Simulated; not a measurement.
# Grüneisen parameters and expansion of HfN (Fm-3m), part 3 of 4

Which modes of HfN drive its thermal expansion?

DFT LDA, scalar-relativistic, plane waves, PAW; PAW set soft_1.

So far, highest frequency (cm⁻¹): step 6 (phonons, V/V0 1) 561.

The database entry behind the starting cell differs from later determinations by our own check (about 0.3 % short), so it need not match the best structure at ambient conditions.

### 10. Lattice dynamics at this volume, V/V0 0.985

Phonons at this volume give one point of F(V, T); meshes stay fixed along the series.

File input.yaml:

```yaml
crystal:
  lattice:
    - [0.0, 2.2228425423, 2.2228425423]
    - [2.2228425423, 0.0, 2.2228425423]
    - [2.2228425423, 2.2228425423, 0.0]
  atoms:
    - { symbol: Hf, position: [0.0, 0.0, 0.0] }
    - { symbol: "N", position: [0.5, 0.5, 0.5] }
kpoints:
  mp_grid: { grid: [16, 16, 16] }
hamiltonian:
  xc: lda
  pseudopotentials: { kind: paw, paw: { folder: soft_1 }, xc_functional: pbe }
scf:
  occupations: { method: methfessel_paxton, width: 0.2 }
  lower_state_search: "off"
output:
  eigenvalues: true
phonons:
  method: dfpt
  qmesh: [4, 4, 4]
  temperatures: { t_max: 1000, t_step: 50 }
  qpath:
    path:
      - [[0.0, 0.0, 0.0], [0.5, 0.0, 0.5], [0.625, 0.25, 0.625]]
      - [[0.375, 0.375, 0.75], [0.0, 0.0, 0.0], [0.5, 0.5, 0.5], [0.5, 0.25, 0.75], [0.5, 0.0, 0.5]]
    npoints: 10
```

Run with:

```
> dft run input.yaml --threads 8 --pin off --max-ram 16384MiB --backend cpu --events-out ev --progress --plain --runs-dir out
```

Numbers of over 12 decimals in the logs are rounded to 6 here.

The program printed:

```text
[...]
Crystal: 2 atoms, lattice volume = 21.966 Å³
Basis set: ecut = 420 eV, 411 PW (Γ), exchange–correlation on 48×48×48 points (8 copies of the dense FFT grid, shifted against one another)
Bands: 20, of which v1, the nominal top of the filled ones, is band 16 counted from 1 (15 counted from 0)
Symmetry: 48 space group operations
k-points: 145 of 4096
[...]
k-point 144: bands = [... 12 lower, 16.6022, 17.4039, 17.4039, 24.0883, 24.0883, 28.7504, 28.9288, 29.4261]
[...]
ASR residual: 2.823e-5 → 0.000e0 eV/Å²; symmetrization residual: 2.098e-6 eV/Å²
  ASR residual per site (eV/Å²): 2.82e-5 6.40e-6
  Γ frequencies (cm⁻¹): 0.00 0.00 0.00 529.36 529.36 529.36
--- Phonons (arbitrary-q DFPT): 8 irreducible q on the 4×4×4 mesh ---
[...]
interpolated dispersion: 62 rows × 6 modes
[...]
[key lines of the parts left out:]
SCF converged after 11 iterations
Free energy (F): -15855.272851 eV
Fermi energy:    22.900689 eV
```

Run time: 3.5 min. Hardware: 8 threads of Arm Neoverse V2, shared host; peak memory 4.8 GiB; 26 min of CPU time.

No LO-TO term. The phonon branches at the labelled points (cm⁻¹):

```
    point  branch 1  branch 2  branch 3  branch 4  branch 5  branch 6
        Γ         0         0         0       529       529       529
  halfway       110       110       150       517       517       571
        X       153       153       176       516       540       540
  halfway       150       160       168       507       542       548
        U       142       155       167       492       548       561
jump to K       142       155       167       492       548       561
  halfway       111       124       163       512       558       573
        Γ         0         0         0       529       529       529
  halfway       104       104       159       538       559       559
        L       128       128       157       544       560       560
  halfway       132       138       168       531       532       570
        W       127       166       166       512       512       548
  halfway       141       164       168       502       542       547
        X       153       153       176       516       540       540
```

The phonon branches as a text plot (rows in cm⁻¹):

```
    563 |  ******       ************       **************
    539 |**      **********       *********************  ********
    515 |  ******   ****       ******                  *****  ***
    491 |               *******                             **
    468 |
    444 |
    420 |
    396 |
    372 |
    348 |
    324 |
    300 |
    276 |
    252 |
    228 |
    204 |
    180 |           ****                               **  *** **
    156 |      *******************          *********************
    132 |   *** **        ******* **       *  ****************
    108 |      *               ***  *     * **
     84 |  * **                   **     * *
     60 | * *                       **    *
     36 |  *                         *  **
     12 |**                           ***
         Γ           X  U|K            Γ         L        W     X
```

No mode is imaginary beyond numerical noise at the solved wavevectors. The highest zone-centre mode (no LO–TO term) moved by +2.9 % for a volume change of -1.5 %.

### 11. A cell at another volume, V/V0 1.03

Symmetry fixes every atom, so a single point at the scaled cell gives the energy and pressure of this member.

input.yaml, the sections that differ from step 10:

```yaml
crystal:
  lattice:
    - [0.0, 2.256190146, 2.256190146]
    - [2.256190146, 0.0, 2.256190146]
    - [2.256190146, 2.256190146, 0.0]
  atoms:
    - { symbol: Hf, position: [0.0, 0.0, 0.0] }
    - { symbol: "N", position: [0.5, 0.5, 0.5] }
output:
  forces: true
  stress: true
  eigenvalues: true
# kpoints, hamiltonian, scf: as in step 10
# phonons: removed
```

The program printed:

```text
[...]
Crystal: 2 atoms, lattice volume = 22.970 Å³
Basis set: ecut = 420 eV, 459 PW (Γ)
Bands: 20, of which v1, the nominal top of the filled ones, is band 16 counted from 1 (15 counted from 0)
Symmetry: 48 space group operations
[...]
k-points: 145 of 4096
[...]
--- Band table (eV; the first three rows and the last of 145) ---
  k-point 0: bands = [... 12 lower, 18.9891, 18.9891, 18.9891, 21.4497, 21.4497, 21.4497, 23.7590, 23.7590]
  k-point 1: bands = [... 12 lower, 18.5750, 18.7374, 18.7374, 21.5815, 21.5892, 21.5892, 24.0735, 24.0735]
  k-point 2: bands = [... 12 lower, 17.6548, 18.1604, 18.1604, 21.8068, 21.9504, 21.9504, 24.8138, 24.8839]
  k-point 144: bands = [... 12 lower, 15.7443, 16.4342, 16.4342, 22.9945, 22.9945, 27.3695, 27.4406, 27.9700]
[key lines of the parts left out:]
SCF converged after 8 iterations
Free energy (F): -15855.259807 eV
Fermi energy:    21.866431 eV
P = ⅓ Tr σ = -8.3721 GPa (-83.721 kbar)
```

Wall time 0.69 s (8 threads); peak memory 0.38 GiB; 3.6 s of CPU time.

The run ends at a pressure of -8.37 GPa.

### 12. Lattice dynamics at this volume, V/V0 1.03

The same q-mesh and k-mesh are kept at every volume, so that much of their error can cancel in the differences.

Changes to input.yaml since step 11:

```diff
@@ -17,4 +17,11 @@
 output:
-  forces: true
-  stress: true
   eigenvalues: true
+phonons:
+  method: dfpt
+  qmesh: [4, 4, 4]
+  temperatures: { t_max: 1000, t_step: 50 }
+  qpath:
+    path:
+      - [[0.0, 0.0, 0.0], [0.5, 0.0, 0.5], [0.625, 0.25, 0.625]]
+      - [[0.375, 0.375, 0.75], [0.0, 0.0, 0.0], [0.5, 0.5, 0.5], [0.5, 0.25, 0.75], [0.5, 0.0, 0.5]]
+    npoints: 10
```

The program printed:

```text
[...]
Crystal: 2 atoms, lattice volume = 22.970 Å³
Basis set: ecut = 420 eV, 459 PW (Γ), exchange–correlation on 48×48×48 points (8 copies of the dense FFT grid, shifted against one another)
Bands: 20, of which v1, the nominal top of the filled ones, is band 16 counted from 1 (15 counted from 0)
Symmetry: 48 space group operations
k-points: 145 of 4096
[...]
k-point 144: bands = [... 12 lower, 15.7443, 16.4342, 16.4342, 22.9945, 22.9945, 27.3697, 27.4408, 27.9702]
[...]
ASR residual: 1.179e-4 → 0.000e0 eV/Å²; symmetrization residual: 1.936e-6 eV/Å²
  ASR residual per site (eV/Å²): 1.18e-4 6.47e-5
  Γ frequencies (cm⁻¹): 0.00 0.00 0.00 485.94 485.94 485.94
--- Phonons (arbitrary-q DFPT): 8 irreducible q on the 4×4×4 mesh ---
[...]
interpolated dispersion: 62 rows × 6 modes
[...]
[key lines of the parts left out:]
SCF converged after 10 iterations
Free energy (F): -15855.259807 eV
Fermi energy:    21.866511 eV
```

Elapsed: 3.6 min, on 8 threads; peak memory 4.9 GiB.

No LO-TO term. Phonon branches along the path, in cm⁻¹:

```
    point  branch 1  branch 2  branch 3  branch 4  branch 5  branch 6
        Γ         0         0         0       486       486       486
  halfway       107       107       134       474       474       528
        X       145       145       165       473       498       498
  halfway       142       151       159       464       500       506
        U       131       147       155       449       506       520
jump to K       131       147       155       449       506       520
  halfway        97       120       149       468       515       531
        Γ         0         0         0       486       486       486
  halfway        94        94       148       495       516       516
        L       114       114       139       501       519       519
  halfway       119       127       154       489       489       528
        W       112       156       156       470       470       508
  halfway       130       155       159       460       500       505
        X       145       145       165       473       498       498
```

The phonon branches as a text plot (rows in cm⁻¹):

```
    521 |  ******       ************        *************
    499 | *      ***********      ****  ***************  ********
    477 |**************         **********             *****   **
    455 |              *********                           ****
    432 |
    410 |
    388 |
    366 |
    344 |
    322 |
    299 |
    277 |
    255 |
    233 |
    211 |
    189 |
    166 |           **** **                            **********
    144 |      *******************          ************** ******
    122 |    ** *         ***  ** **       *   ***************
    100 |   *  *             *****  *     * ***
     78 |  * **                  ***     * *
     55 | ***                       **    *
     33 | *                          *  **
     11 |*                            ***
         Γ           X  U|K            Γ         L        W     X
```

No mode is imaginary beyond numerical noise at the solved wavevectors. The highest zone-centre mode (no LO–TO term) moved by -5.6 % for a volume change of +3.0 %.

### 13. Single point at a scaled cell, V/V0 0.97

Symmetry fixes every atom, so a single point at the scaled cell gives the energy and pressure of this member.

The cell differs from the one that the last finished run ended in (a 3.191 → 3.128 Å, b 3.191 → 3.128 Å, c 3.191 → 3.128 Å).

input.yaml, the sections that differ from step 12:

```yaml
crystal:
  lattice:
    - [0.0, 2.2115013116, 2.2115013116]
    - [2.2115013116, 0.0, 2.2115013116]
    - [2.2115013116, 2.2115013116, 0.0]
  atoms:
    - { symbol: Hf, position: [0.0, 0.0, 0.0] }
    - { symbol: "N", position: [0.5, 0.5, 0.5] }
output:
  forces: true
  stress: true
  eigenvalues: true
# kpoints, hamiltonian, scf: as in step 12
# phonons: removed
```

The program printed:

```text
[...]
Crystal: 2 atoms, lattice volume = 21.632 Å³
Basis set: ecut = 420 eV, 411 PW (Γ)
Bands: 20, of which v1, the nominal top of the filled ones, is band 16 counted from 1 (15 counted from 0)
Symmetry: 48 space group operations
[...]
k-points: 145 of 4096
[...]
--- Band table (eV; the first three rows and the last of 145) ---
  k-point 0: bands = [... 12 lower, 20.3450, 20.3450, 20.3450, 22.8009, 22.8009, 22.8009, 25.2941, 25.2941]
  k-point 1: bands = [... 12 lower, 19.9164, 20.0679, 20.0679, 22.9506, 22.9520, 22.9520, 25.6378, 25.6378]
  k-point 2: bands = [... 12 lower, 18.9660, 19.4398, 19.4398, 23.2116, 23.3406, 23.3406, 26.5183, 26.5183]
  k-point 144: bands = [... 12 lower, 16.9054, 17.7485, 17.7485, 24.4726, 24.4726, 29.2365, 29.4541, 29.9391]
[key lines of the parts left out:]
SCF converged after 8 iterations
Free energy (F): -15855.257813 eV
Fermi energy:    23.264222 eV
P = ⅓ Tr σ = 9.8047 GPa (98.047 kbar)
```

It took 0.68 s on 8 threads; peak memory 0.37 GiB.

The run ends at a pressure of 9.80 GPa.

### 14. Phonons, V/V0 0.97

The same q-mesh and k-mesh are kept at every volume, so that much of their error can cancel in the differences.

Changes to input.yaml since step 13:

```diff
@@ -17,4 +17,11 @@
 output:
-  forces: true
-  stress: true
   eigenvalues: true
+phonons:
+  method: dfpt
+  qmesh: [4, 4, 4]
+  temperatures: { t_max: 1000, t_step: 50 }
+  qpath:
+    path:
+      - [[0.0, 0.0, 0.0], [0.5, 0.0, 0.5], [0.625, 0.25, 0.625]]
+      - [[0.375, 0.375, 0.75], [0.0, 0.0, 0.0], [0.5, 0.5, 0.5], [0.5, 0.25, 0.75], [0.5, 0.0, 0.5]]
+    npoints: 10
```

The program printed:

```text
[...]
Crystal: 2 atoms, lattice volume = 21.632 Å³
Basis set: ecut = 420 eV, 411 PW (Γ), exchange–correlation on 48×48×48 points (8 copies of the dense FFT grid, shifted against one another)
Bands: 20, of which v1, the nominal top of the filled ones, is band 16 counted from 1 (15 counted from 0)
Symmetry: 48 space group operations
k-points: 145 of 4096
[...]
k-point 144: bands = [... 12 lower, 16.9053, 17.7484, 17.7484, 24.4726, 24.4726, 29.2366, 29.4541, 29.9391]
[...]
ASR residual: 2.667e-5 → 0.000e0 eV/Å²; symmetrization residual: 2.034e-6 eV/Å²
  ASR residual per site (eV/Å²): 2.67e-5 1.67e-6
  Γ frequencies (cm⁻¹): 0.00 0.00 0.00 544.37 544.37 544.37
--- Phonons (arbitrary-q DFPT): 8 irreducible q on the 4×4×4 mesh ---
[...]
interpolated dispersion: 62 rows × 6 modes
[...]
[key lines of the parts left out:]
SCF converged after 11 iterations
Free energy (F): -15855.257813 eV
Fermi energy:    23.264234 eV
```

It took 3.7 min on 8 threads; peak memory 4.8 GiB.

No LO-TO term. The phonon branches at the labelled points (cm⁻¹):

```
    point  branch 1  branch 2  branch 3  branch 4  branch 5  branch 6
        Γ         0         0         0       544       544       544
  halfway       111       111       155       532       532       586
        X       155       155       179       531       555       555
  halfway       153       163       172       522       557       562
        U       146       157       171       507       562       576
jump to K       146       157       171       507       562       576
  halfway       116       125       168       527       572       588
        Γ         0         0         0       544       544       544
  halfway       108       108       163       553       573       573
        L       132       132       163       558       575       575
  halfway       136       141       172       546       546       584
        W       132       168       168       527       527       563
  halfway       145       167       171       517       556       561
        X       155       155       179       531       555       555
```

The phonon branches as a text plot (rows in cm⁻¹):

```
    578 |  ******       ************       **************
    554 |**      **********       *********************  ********
    529 |  ******   ****       ******                  *****  ***
    504 |               *******                             **
    480 |
    455 |
    430 |
    406 |
    381 |
    357 |
    332 |
    308 |
    283 |
    258 |
    234 |
    209 |
    184 |           ***                       *        *    ** **
    160 |      *******************          ** ******************
    135 |   *** **        ******* **       *  ****************
    111 |      *                **  *     * **
     86 |  * **                   **     * *
     62 | * *                       **    *
     37 |  *                         *  **
     12 |**                           ***
         Γ           X  U|K            Γ         L        W     X
```

No mode is imaginary beyond numerical noise at the solved wavevectors. The highest zone-centre mode (no LO–TO term) moved by +5.8 % for a volume change of -3.0 %.

### 15. Single point at a scaled cell, V/V0 1.05

Symmetry fixes every atom, so a single point at the scaled cell gives the energy and pressure of this member.

The cell differs from the one that the last finished run ended in (a 3.128 → 3.211 Å, b 3.128 → 3.211 Å, c 3.128 → 3.211 Å).

input.yaml, the sections that differ from step 14:

```yaml
crystal:
  lattice:
    - [0.0, 2.2706998061, 2.2706998061]
    - [2.2706998061, 0.0, 2.2706998061]
    - [2.2706998061, 2.2706998061, 0.0]
  atoms:
    - { symbol: Hf, position: [0.0, 0.0, 0.0] }
    - { symbol: "N", position: [0.5, 0.5, 0.5] }
output:
  forces: true
  stress: true
  eigenvalues: true
# kpoints, hamiltonian, scf: as in step 14
# phonons: removed
```

The program printed:

```text
[...]
Crystal: 2 atoms, lattice volume = 23.416 Å³
Basis set: ecut = 420 eV, 459 PW (Γ)
Bands: 20, of which v1, the nominal top of the filled ones, is band 16 counted from 1 (15 counted from 0)
Symmetry: 48 space group operations
[...]
k-points: 145 of 4096
[...]
--- Band table (eV; the first three rows and the last of 145) ---
  k-point 0: bands = [... 12 lower, 18.5719, 18.5719, 18.5719, 21.0291, 21.0291, 21.0291, 23.1910, 23.2817]
  k-point 1: bands = [... 12 lower, 18.1605, 18.3273, 18.3273, 21.1554, 21.1650, 21.1650, 23.4779, 23.5875]
  k-point 2: bands = [... 12 lower, 17.2501, 17.7655, 17.7655, 21.3697, 21.5178, 21.5178, 24.2053, 24.3766]
  k-point 144: bands = [... 12 lower, 15.3857, 16.0321, 16.0321, 22.5356, 22.5356, 26.7906, 26.8186, 27.3602]
[key lines of the parts left out:]
SCF converged after 8 iterations
Free energy (F): -15855.229557 eV
Fermi energy:    21.432026 eV
P = ⅓ Tr σ = -13.2614 GPa (-132.614 kbar)
```

Wall time 0.75 s (8 threads); peak memory 0.38 GiB; 4 s of CPU time.

The run ends at a pressure of -13.26 GPa.

### 16. Phonons, V/V0 1.05

The same q-mesh and k-mesh are kept at every volume, so that much of their error can cancel in the differences.

Changes to input.yaml since step 15:

```diff
@@ -17,4 +17,11 @@
 output:
-  forces: true
-  stress: true
   eigenvalues: true
+phonons:
+  method: dfpt
+  qmesh: [4, 4, 4]
+  temperatures: { t_max: 1000, t_step: 50 }
+  qpath:
+    path:
+      - [[0.0, 0.0, 0.0], [0.5, 0.0, 0.5], [0.625, 0.25, 0.625]]
+      - [[0.375, 0.375, 0.75], [0.0, 0.0, 0.0], [0.5, 0.5, 0.5], [0.5, 0.25, 0.75], [0.5, 0.0, 0.5]]
+    npoints: 10
```

The program printed:

```text
[...]
Crystal: 2 atoms, lattice volume = 23.416 Å³
Basis set: ecut = 420 eV, 459 PW (Γ), exchange–correlation on 48×48×48 points (8 copies of the dense FFT grid, shifted against one another)
Bands: 20, of which v1, the nominal top of the filled ones, is band 16 counted from 1 (15 counted from 0)
Symmetry: 48 space group operations
k-points: 145 of 4096
[...]
k-point 144: bands = [... 12 lower, 15.3858, 16.0321, 16.0321, 22.5356, 22.5356, 26.7908, 26.8188, 27.3604]
[...]
ASR residual: 1.499e-5 → 0.000e0 eV/Å²; symmetrization residual: 1.755e-6 eV/Å²
  ASR residual per site (eV/Å²): 1.50e-5 1.27e-5
  Γ frequencies (cm⁻¹): 0.00 0.00 0.00 467.34 467.34 467.34
--- Phonons (arbitrary-q DFPT): 8 irreducible q on the 4×4×4 mesh ---
[...]
interpolated dispersion: 62 rows × 6 modes
[...]
[key lines of the parts left out:]
SCF converged after 11 iterations
Free energy (F): -15855.229557 eV
Fermi energy:    21.432101 eV
```

Wall time 4 min (8 threads); peak memory 5 GiB.

No LO-TO term. Phonon branches along the path, in cm⁻¹:

```
    point  branch 1  branch 2  branch 3  branch 4  branch 5  branch 6
        Γ         0         0         0       467       467       467
  halfway       105       105       128       456       456       510
        X       142       142       160       455       480       480
  halfway       138       147       154       446       482       488
        U       126       143       150       430       488       502
jump to K       126       143       150       430       488       502
  halfway        91       118       143       450       497       513
        Γ         0         0         0       467       467       467
  halfway        90        90       144       476       498       498
        L       108       108       132       483       501       501
  halfway       113       122       149       471       471       510
        W       106       152       152       452       452       490
  halfway       126       151       155       441       482       487
        X       142       142       160       455       480       480
```

The phonon branches as a text plot (rows in cm⁻¹):

```
    503 |   *****       ************        *************
    482 | **     ***********     *****   *************   ********
    460 |**************         ***********           ******   **
    439 |              **** ****                           ****
    418 |                  *
    396 |
    375 |
    353 |
    332 |
    311 |
    289 |
    268 |
    246 |
    225 |
    203 |
    182 |
    161 |           **** **                            **********
    139 |       ******************         **************   *****
    118 |    ****         ***   * **           **********   **
     96 |   ****             *****  *     * ***          ***
     75 |  **                    ***     * *
     54 | **                        **    *
     32 | *                          *  **
     11 |*                            ***
         Γ           X  U|K            Γ         L        W     X
```

No mode is imaginary beyond numerical noise at the solved wavevectors. The highest zone-centre mode (no LO–TO term) moved by -9.2 % for a volume change of +5.0 %.

[end of part 3 of 4]

[Logs are printed without paths, hosts, clocks, repeated set-up lines and the standing remarks that a program may print on its own settings, such as how far it seeks lower states.]

[Hosts, paths, dates, database ids (printed as entryN), source tags and the programs' standing remarks are cut or masked in the printed files.]

[A step with changed settings may run another functional than the one named; its input shows which.]

[Of the runs on displaced cells, only some may be shown.]
